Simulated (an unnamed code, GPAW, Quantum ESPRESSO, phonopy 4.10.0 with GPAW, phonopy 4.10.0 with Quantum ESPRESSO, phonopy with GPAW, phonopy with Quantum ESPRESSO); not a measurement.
# KBe (Pm-3m): converging finite-displacement phonons

Aim: how the phonons of KBe (Pm-3m) from displaced cells move with one setting.

Calculated with Quantum ESPRESSO 7.5; DFT LDA, plane waves, GBRV ultrasoft pseudopotentials (first level).

Report form: the programs' logs are mostly left out.

The structure was built from a prototype and need not be the compound's stable phase.

## (1) Starting point

The structure is cubic, space group Pm-3m (No. 221). Conventional cell: a = 4.236 Å, b = 4.236 Å, c = 4.236 Å, α = 90.00°, β = 90.00°, γ = 90.00°. Nearest to Be lie 8 K at 3.67 Å. K has 8 Be at 3.67 Å nearest. Farther neighbours are not listed.

As a file:

```cif
data_structure
_symmetry_space_group_name_H-M 'Pm-3m'
_symmetry_Int_Tables_number 221
_cell_length_a 4.2358
_cell_length_b 4.2358
_cell_length_c 4.2358
_cell_angle_alpha 90.000
_cell_angle_beta 90.000
_cell_angle_gamma 90.000
_cell_volume 76.00
loop_
_atom_site_label
_atom_site_type_symbol
_atom_site_symmetry_multiplicity
_atom_site_Wyckoff_symbol
_atom_site_fract_x
_atom_site_fract_y
_atom_site_fract_z
_atom_site_occupancy
Be1 Be 1 a 0.00000 0.00000 0.00000 1
K1 K 1 b 0.50000 0.50000 0.50000 1
```

## (2) A first look

A cheap run with smearing and empty bands tells whether the crystal has a gap, which sets the smearing width and the k meshes later on.

This step: DFT LDA, scalar-relativistic, plane waves, PAW; PAW set soft_1 (unnamed code).

Contents of input.yaml:

```yaml
crystal:
  lattice:
    - [4.23582358, 0.0, 0.0]
    - [0.0, 4.23582358, 0.0]
    - [0.0, 0.0, 4.23582358]
  atoms:
    - { symbol: Be, position: [0.0, 0.0, 0.0] }
    - { symbol: K, position: [0.5, 0.5, 0.5] }
kpoints:
  mp_grid: { grid: [4, 4, 4] }
hamiltonian:
  xc: lda
  pseudopotentials: { kind: paw, paw: { folder: soft_1 }, xc_functional: pbe }
scf:
  occupations: { method: gaussian, width: 0.1 }
output:
  forces: true
  stress: true
  eigenvalues: true
```

Run with:

```console
$ dft run input.yaml --threads 4 --pin off --max-ram 9216MiB --backend cpu --events-out ev --progress --plain --runs-dir out
```

The job ended after 0.51 s (4 threads of Arm Neoverse N1, shared host; peak memory 0.26 GiB; 1.2 s of CPU time).

Worked out from the results:

```yaml
pressure: -2.557 GPa
volume_per_atom: 38.00 Å³
gap_on_the_k_mesh: 0 eV
```

No gap opens on this mesh, so smearing is kept; the start stands at -2.6 GPa.

## (3) The level's own cell, Quantum ESPRESSO LDA

A level has its own equilibrium cell, which is sought here; levels that aren't relaxed below take the first one's cell. Plane waves with GBRV ultrasoft potentials: the basis doesn't move with the atoms and converges with the cutoff.

This step: DFT LDA, plane waves, GBRV ultrasoft pseudopotentials (Quantum ESPRESSO 7.5).

Contents of relax.py:

```python
import os
import numpy as np
from ase.io import read, write
from ase.calculators.espresso import Espresso, EspressoProfile
from ase.constraints import FixSymmetry
from ase.optimize import BFGS
from ase.filters import FrechetCellFilter

def calculator(label):
    return Espresso(profile=EspressoProfile(command='mpirun -n 4 pw.x -nk 4', pseudo_dir=os.path.abspath('pseudo')), directory=label,
                    pseudopotentials={'Be': 'Be.upf', 'K': 'K.upf'}, kpts=(10, 10, 10),
                    input_data=dict(ecutwfc=61.0, ecutrho=366.0, occupations='smearing', smearing='fd', degauss=0.00735, conv_thr=1e-10,
                                    mixing_beta=0.7, electron_maxstep=200, tprnfor=True, tstress=True))

atoms = read('POSCAR')
atoms.set_constraint(FixSymmetry(atoms, symprec=1e-3))
atoms.calc = calculator('relax')
opt = BFGS(FrechetCellFilter(atoms), trajectory='relax.traj')
if not opt.run(fmax=0.002, steps=80):
    raise RuntimeError('relaxation not converged')
print('cell', atoms.cell.cellpar().round(4), 'volume per atom', round(atoms.get_volume() / len(atoms), 4))
```

Contents of POSCAR:

```
Be K 
 1.0000000000000000
     4.2358235799999999    0.0000000000000000    0.0000000000000000
     0.0000000000000000    4.2358235799999999    0.0000000000000000
     0.0000000000000000    0.0000000000000000    4.2358235799999999
 Be  K  
   1   1
Direct
  0.0000000000000000  0.0000000000000000  0.0000000000000000
  0.5000000000000000  0.5000000000000000  0.5000000000000000
```

Run with:

```console
$ python relax.py
```

Relaxation path:

```tsv
step	energy less that of the first step (eV)	volume (Å³)
1	0.0000	76.00
2	-0.0138	75.06
3	-0.1823	55.61
4	-0.1832	56.50
5	-0.1832	56.30
```

```tsv
conventional cell, symmetrised	before	after	change
a (Å)	4.236	3.833	-9.5 %
b (Å)	4.236	3.833	-9.5 %
c (Å)	4.236	3.833	-9.5 %
volume (Å³/atom)	38.00	28.15	-25.9 %
```

The relaxed structure:

```
Be K
1.0
     3.83260    0.00000    0.00000
     0.00000    3.83260    0.00000
     0.00000    0.00000    3.83260
Be K
1 1
Direct
  0.00000 0.00000 0.00000
  0.50000 0.50000 0.50000
```

Worked out from the results:

| Item | Value |
| --- | --- |
| volume per atom | 28.15 Å³ |

The cutoff is raised for this step, since the stress converges more slowly than the forces and a low one would shrink the cell.

## (4) Forces on displaced atoms, Quantum ESPRESSO LDA (own cell)

At the zone centre all cells move alike, so single atoms of the unit cell are moved, by 0.02 Å along the few directions that symmetry leaves unlike. A plane-wave run of another program serves as the yardstick of the series.

Contents of forces.py:

```python
import os
import numpy as np
from ase.io import read, write
from ase.calculators.espresso import Espresso, EspressoProfile
from glob import glob

def calculator(label):
    return Espresso(profile=EspressoProfile(command='mpirun -n 4 pw.x -nk 4', pseudo_dir=os.path.abspath('pseudo')), directory=label,
                    pseudopotentials={'Be': 'Be.upf', 'K': 'K.upf'}, kpts=(10, 10, 10),
                    input_data=dict(ecutwfc=45.0, ecutrho=270.0, occupations='smearing', smearing='fd', degauss=0.00735, conv_thr=1e-10,
                                    mixing_beta=0.7, electron_maxstep=200, tprnfor=True, tstress=False))

forces = []
for name in sorted(glob('POSCAR-*')):
    atoms = read(name, format='vasp')
    atoms.calc = calculator(name.replace('POSCAR', 'disp'))
    forces.append(atoms.get_forces())
    print(name, 'energy', round(atoms.get_potential_energy(), 6), 'eV  largest force', round(float(abs(forces[-1]).max()), 5), 'eV/A', flush=True)
np.save('forces.npy', np.array(forces))
```

Contents of POSCAR:

```
Be K 
 1.0000000000000000
     3.8326021000000017    0.0000000000000000    0.0000000000000000
     0.0000000000000000    3.8326021000000017    0.0000000000000000
     0.0000000000000000    0.0000000000000000    3.8326021000000017
 Be  K  
   1   1
Direct
  0.0000000000000000  0.0000000000000000  0.0000000000000000
  0.5000000000000000  0.5000000000000000  0.5000000000000000
```

Contents of displace.py:

```python
import phonopy
from phonopy.interface.calculator import read_crystal_structure, write_supercells_with_displacements

cell, info = read_crystal_structure('POSCAR', interface_mode='vasp')
ph = phonopy.Phonopy(cell, supercell_matrix=[1, 1, 1], primitive_matrix='P')
ph.generate_displacements(distance=0.02)
write_supercells_with_displacements('vasp', ph.supercell, ph.supercells_with_displacements)
ph.save('phonopy_disp.yaml')
print(len(ph.supercells_with_displacements), 'displaced supercells of', len(ph.supercell), 'atoms')
```

Run with:

```console
$ python displace.py
$ python forces.py
```

The largest force component is 0.030 eV/Å. The forces are taken at 45 Ry, well under the cutoff of the relaxation, so they carry a larger basis error.

## (5) From forces to phonons, Quantum ESPRESSO LDA (own cell)

Forces over shifts give the constants, symmetry fills in the rest, and the drift of the forces is removed so that the acoustic modes vanish at Γ.

Contents of phonons.py:

```python
import numpy as np
import phonopy

ph = phonopy.load('phonopy_disp.yaml', produce_fc=False, is_nac=False)
f = np.load('forces.npy')
ph.forces = f - f.mean(axis=1, keepdims=True)
ph.produce_force_constants()
ph.symmetrize_force_constants()
ph.run_qpoints([[0, 0, 0]])
print('THz', np.round(ph.qpoints.frequencies[0], 3))
ph.set_irreps([0, 0, 0], degeneracy_tolerance=0.05)
ph.show_irreps()
```

Run with:

```console
$ python phonons.py
```

Numbers from this step:

- highest optical zone-centre mode (no LO-TO term): 237.9 cm⁻¹
- lowest optical zone-centre mode: 237.9 cm⁻¹

No LO-TO term; unit eigenvectors of the mass-weighted matrix. Modes at Γ, with each element's share of the kinetic energy:

```tsv
mode	frequency (cm⁻¹)	symmetry	Be %	K %
1	0.0	T1u	19	81
2	0.0	T1u	19	81
3	0.0	T1u	19	81
4	237.9	T1u	81	19
5	237.9	T1u	81	19
6	237.9	T1u	81	19
```

Displacements in mode 4 (237.9 cm⁻¹), the largest set to 1:
```
Be1  0.00  0.00  1.00
K2   0.00  0.00 -0.23
```

The lowest optical mode at Γ lies at 238 cm⁻¹.

## (6) Displaced cells, cutoff 800 eV

The cutoff sets the plane-wave basis or, with atomic orbitals, the real-space grid on which the energy ripples as atoms move; second derivatives magnify both errors, so it is scanned. Plane waves don't move with the atoms and converge with the cutoff; the PAW setups add fixed atomic parts.

This step: DFT LDA, scalar-relativistic, plane waves, GPAW PAW setups (GPAW 26.7.0).

Contents of forces.py:

```python
import os
import numpy as np
from ase.io import read, write
from gpaw import GPAW, PW, FermiDirac
from glob import glob
from ase.parallel import parprint, world

def calculator(label):
    return GPAW(mode=PW(800), xc='LDA', kpts={'size': (12, 12, 12), 'gamma': True}, occupations=FermiDirac(0.1),
                convergence={'forces': 1e-4, 'density': 1e-7}, maxiter=200, txt=label + '.txt')

forces = []
for name in sorted(glob('POSCAR-*')):
    atoms = read(name, format='vasp')
    atoms.calc = calculator(name.replace('POSCAR', 'disp'))
    forces.append(atoms.get_forces())
    parprint(name, 'energy', round(atoms.get_potential_energy(), 6), 'eV  largest force', round(float(abs(forces[-1]).max()), 5), 'eV/A', flush=True)
if world.rank == 0:
    np.save('forces.npy', np.array(forces))
```

POSCAR is that of step 4.

displace.py is that of step 4.

Run with:

```console
$ python displace.py
$ mpirun -n 4 gpaw python forces.py
```

The largest force component is 0.030 eV/Å.

## (7) Force constants by phonopy, cutoff 800 eV

phonons.py is that of step 5.

Run with:

```console
$ python phonons.py
```

The highest optical mode goes from 237.9 cm⁻¹ in the first run to 237.8 cm⁻¹ in the same cell.

## (8) The two compared: Quantum ESPRESSO LDA GBRV ultrasoft 45 (own cell) and GPAW LDA 800

Modes are matched by rank at each shared wavevector, so modes of unlike symmetry can be paired where their order differs.

Worked out from the results:

| Property | Result |
| --- | --- |
| root-mean-square difference | 0.06 cm⁻¹ |
| largest difference | 0.06 cm⁻¹ |

Mode numbers are those of the first run; the acoustic modes at Γ are left out. Frequencies side by side, by row:

```tsv
q (reciprocal lattice)	mode	Quantum ESPRESSO LDA GBRV ultrasoft 45 (own cell) (cm⁻¹)	GPAW LDA 800 (cm⁻¹)
0 0 0	4	237.9	237.8
0 0 0	5	237.9	237.8
0 0 0	6	237.9	237.8
```

The largest difference on the solved modes is 0.06 cm⁻¹, 0.025 % of the first level's highest frequency.

## (9) Displaced cells, cutoff 200 eV

Edit forces.py of step 6 so:

```diff
@@ -8,3 +8,3 @@
 def calculator(label):
-    return GPAW(mode=PW(800), xc='LDA', kpts={'size': (12, 12, 12), 'gamma': True}, occupations=FermiDirac(0.1),
+    return GPAW(mode=PW(200), xc='LDA', kpts={'size': (12, 12, 12), 'gamma': True}, occupations=FermiDirac(0.1),
                 convergence={'forces': 1e-4, 'density': 1e-7}, maxiter=200, txt=label + '.txt')
```

POSCAR is that of step 6.

displace.py is that of step 6.

Run with:

```console
$ python displace.py
$ mpirun -n 4 gpaw python forces.py
```

The largest force component is 0.031 eV/Å.

## (10) From forces to phonons, cutoff 200 eV

phonons.py is that of step 7.

Run with:

```console
$ python phonons.py
```

The highest optical mode goes from 237.9 cm⁻¹ in the first run to 239.3 cm⁻¹ in the same cell.

## (11) The two compared: Quantum ESPRESSO LDA GBRV ultrasoft 45 (own cell) and GPAW LDA 200

Modes are paired by rank here, not by symmetry.

Worked out from the results:

```yaml
root_mean_square_difference: 1.37 cm⁻¹
largest_difference: 1.37 cm⁻¹
```

Mode numbers are those of the first run; the acoustic modes at Γ are left out. Frequencies side by side, by row:

```tsv
q (reciprocal lattice)	mode	Quantum ESPRESSO LDA GBRV ultrasoft 45 (own cell) (cm⁻¹)	GPAW LDA 200 (cm⁻¹)
0 0 0	4	237.9	239.3
0 0 0	5	237.9	239.3
0 0 0	6	237.9	239.3
```

The largest difference on the solved modes is 1.37 cm⁻¹, 0.58 % of the first level's highest frequency.

## (12) Forces on displaced atoms, cutoff 300 eV

Edit forces.py of step 9 so:

```diff
@@ -8,3 +8,3 @@
 def calculator(label):
-    return GPAW(mode=PW(200), xc='LDA', kpts={'size': (12, 12, 12), 'gamma': True}, occupations=FermiDirac(0.1),
+    return GPAW(mode=PW(300), xc='LDA', kpts={'size': (12, 12, 12), 'gamma': True}, occupations=FermiDirac(0.1),
                 convergence={'forces': 1e-4, 'density': 1e-7}, maxiter=200, txt=label + '.txt')
```

POSCAR is that of step 9.

displace.py is that of step 9.

Run with:

```console
$ python displace.py
$ mpirun -n 4 gpaw python forces.py
```

The largest force component is 0.031 eV/Å.

## (13) Force constants by phonopy, cutoff 300 eV

phonons.py is that of step 10.

Run with:

```console
$ python phonons.py
```

The highest optical mode goes from 237.9 cm⁻¹ in the first run to 238.5 cm⁻¹ in the same cell.

## (14) Side by side: Quantum ESPRESSO LDA GBRV ultrasoft 45 (own cell) and GPAW LDA 300

Numbers from this step:

* root-mean-square difference: 0.58 cm⁻¹
* largest difference: 0.58 cm⁻¹

Mode numbers are those of the first run; the acoustic modes at Γ are left out. Frequencies side by side, by row:

```tsv
q (reciprocal lattice)	mode	Quantum ESPRESSO LDA GBRV ultrasoft 45 (own cell) (cm⁻¹)	GPAW LDA 300 (cm⁻¹)
0 0 0	4	237.9	238.5
0 0 0	5	237.9	238.5
0 0 0	6	237.9	238.5
```

The largest difference on the solved modes is 0.58 cm⁻¹, 0.24 % of the first level's highest frequency.

## (15) Forces on displaced atoms, cutoff 400 eV

Edit forces.py of step 12 so:

```diff
@@ -8,3 +8,3 @@
 def calculator(label):
-    return GPAW(mode=PW(300), xc='LDA', kpts={'size': (12, 12, 12), 'gamma': True}, occupations=FermiDirac(0.1),
+    return GPAW(mode=PW(400), xc='LDA', kpts={'size': (12, 12, 12), 'gamma': True}, occupations=FermiDirac(0.1),
                 convergence={'forces': 1e-4, 'density': 1e-7}, maxiter=200, txt=label + '.txt')
```

POSCAR is that of step 12.

displace.py is that of step 12.

Run with:

```console
$ python displace.py
$ mpirun -n 4 gpaw python forces.py
```

The largest force component is 0.030 eV/Å.

## (16) Force constants by phonopy, cutoff 400 eV

phonons.py is that of step 13.

Run with:

```console
$ python phonons.py
```

The highest optical mode goes from 237.9 cm⁻¹ in the first run to 237.7 cm⁻¹ in the same cell.

## (17) The two compared: Quantum ESPRESSO LDA GBRV ultrasoft 45 (own cell) and GPAW LDA 400

Worked out from the results:

| Item | Value |
| --- | --- |
| root-mean-square difference | 0.21 cm⁻¹ |
| largest difference | 0.21 cm⁻¹ |

Mode numbers are those of the first run; the acoustic modes at Γ are left out. Frequencies side by side, by row:

```tsv
q (reciprocal lattice)	mode	Quantum ESPRESSO LDA GBRV ultrasoft 45 (own cell) (cm⁻¹)	GPAW LDA 400 (cm⁻¹)
0 0 0	4	237.9	237.7
0 0 0	5	237.9	237.7
0 0 0	6	237.9	237.7
```

The largest difference on the solved modes is 0.21 cm⁻¹, 0.088 % of the first level's highest frequency.

## (18) Displaced cells, cutoff 550 eV

Edit forces.py of step 15 so:

```diff
@@ -8,3 +8,3 @@
 def calculator(label):
-    return GPAW(mode=PW(400), xc='LDA', kpts={'size': (12, 12, 12), 'gamma': True}, occupations=FermiDirac(0.1),
+    return GPAW(mode=PW(550), xc='LDA', kpts={'size': (12, 12, 12), 'gamma': True}, occupations=FermiDirac(0.1),
                 convergence={'forces': 1e-4, 'density': 1e-7}, maxiter=200, txt=label + '.txt')
```

POSCAR is that of step 15.

displace.py is that of step 15.

Run with:

```console
$ python displace.py
$ mpirun -n 4 gpaw python forces.py
```

The largest force component is 0.030 eV/Å.

## (19) Force constants by phonopy, cutoff 550 eV

phonons.py is that of step 16.

Run with:

```console
$ python phonons.py
```

The highest optical mode goes from 237.9 cm⁻¹ in the first run to 237.8 cm⁻¹ in the same cell.

## (20) Side by side: Quantum ESPRESSO LDA GBRV ultrasoft 45 (own cell) and GPAW LDA 550

Numbers from this step:

```
root-mean-square difference : 0.11 cm⁻¹
largest difference          : 0.11 cm⁻¹
```

Mode numbers are those of the first run; the acoustic modes at Γ are left out. Frequencies side by side, by row:

```tsv
q (reciprocal lattice)	mode	Quantum ESPRESSO LDA GBRV ultrasoft 45 (own cell) (cm⁻¹)	GPAW LDA 550 (cm⁻¹)
0 0 0	4	237.9	237.8
0 0 0	5	237.9	237.8
0 0 0	6	237.9	237.8
```

The largest difference on the solved modes is 0.11 cm⁻¹, 0.046 % of the first level's highest frequency.

## (21) The ladder

Results are set side by side.

Optical modes at the zone centre, no LO-TO term. Levels:

```tsv
level	volume (Å³/atom)	highest (cm⁻¹)	median (cm⁻¹)	lowest optical (cm⁻¹)	imaginary modes
Quantum ESPRESSO LDA GBRV ultrasoft 45 (own cell)	28.15	237.9	237.9	237.9	0
GPAW LDA 800	28.15	237.8	237.8	237.8	0
GPAW LDA 200	28.15	239.3	239.3	239.3	0
GPAW LDA 300	28.15	238.5	238.5	238.5	0
GPAW LDA 400	28.15	237.7	237.7	237.7	0
GPAW LDA 550	28.15	237.8	237.8	237.8	0
```

The highest mode spans 237.7 to 239.3 cm⁻¹ over the rows.

## (22) Outcome

```yaml
space_group_after_relaxation: Pm-3m
highest_and_lowest_optical_mode_quantum_espresso_lda_gbrv_ultrasoft_45_own_cell: 238 and 238 cm⁻¹
highest_and_lowest_optical_mode_gpaw_lda_800: 238 and 238 cm⁻¹
highest_and_lowest_optical_mode_gpaw_lda_200: 239 and 239 cm⁻¹
highest_and_lowest_optical_mode_gpaw_lda_300: 238 and 238 cm⁻¹
highest_and_lowest_optical_mode_gpaw_lda_400: 238 and 238 cm⁻¹
highest_and_lowest_optical_mode_gpaw_lda_550: 238 and 238 cm⁻¹
highest_optical_zone_centre_mode_no_lo_to_term_first_level: 237.9 cm⁻¹
```

What this shows: Beside GPAW LDA 800, GPAW LDA 200, GPAW LDA 300, GPAW LDA 400 and GPAW LDA 550 hold all modes within the tolerance of 2 cm⁻¹, so every setting tried is enough at that level. Against the plane-wave reference GPAW LDA 800 misses by 0.025 % of its highest frequency (root mean square), an offset that the series doesn't resolve (program, basis, potentials). With Quantum ESPRESSO LDA the optical modes of KBe at the zone centre lie at 238 cm⁻¹, so it is stable at Γ. No row of the table has an imaginary mode at the zone centre; other wavevectors were not solved. All members share one cell. These are harmonic frequencies at zero temperature: anharmonic shifts and linewidths and thermal expansion are left out. In a metal the frequencies hang on the k mesh and the smearing, most of all near Kohn anomalies. The runs are without spin polarisation, although the cell has an odd electron count or an open d or f shell, so a magnetic state was not tested. The unnamed code's run uses PAW files made for PBE under another functional. The structure is a hypothetical one, built on a prototype. The electrons are smeared by 0.1 eV in the forces, which acts like an electron temperature; in a metal or semimetal, modes can move by several per cent with it and with the k mesh.

[Host names and launcher messages were left out of these logs when they were recorded.]

[Logs are printed without paths, hosts, clocks, repeated set-up lines and the standing remarks that a program may print on its own settings, such as how far it seeks lower states.]

[Hosts, paths, dates, database ids (printed as entryN), source tags and the programs' standing remarks are cut or masked in the printed files.]
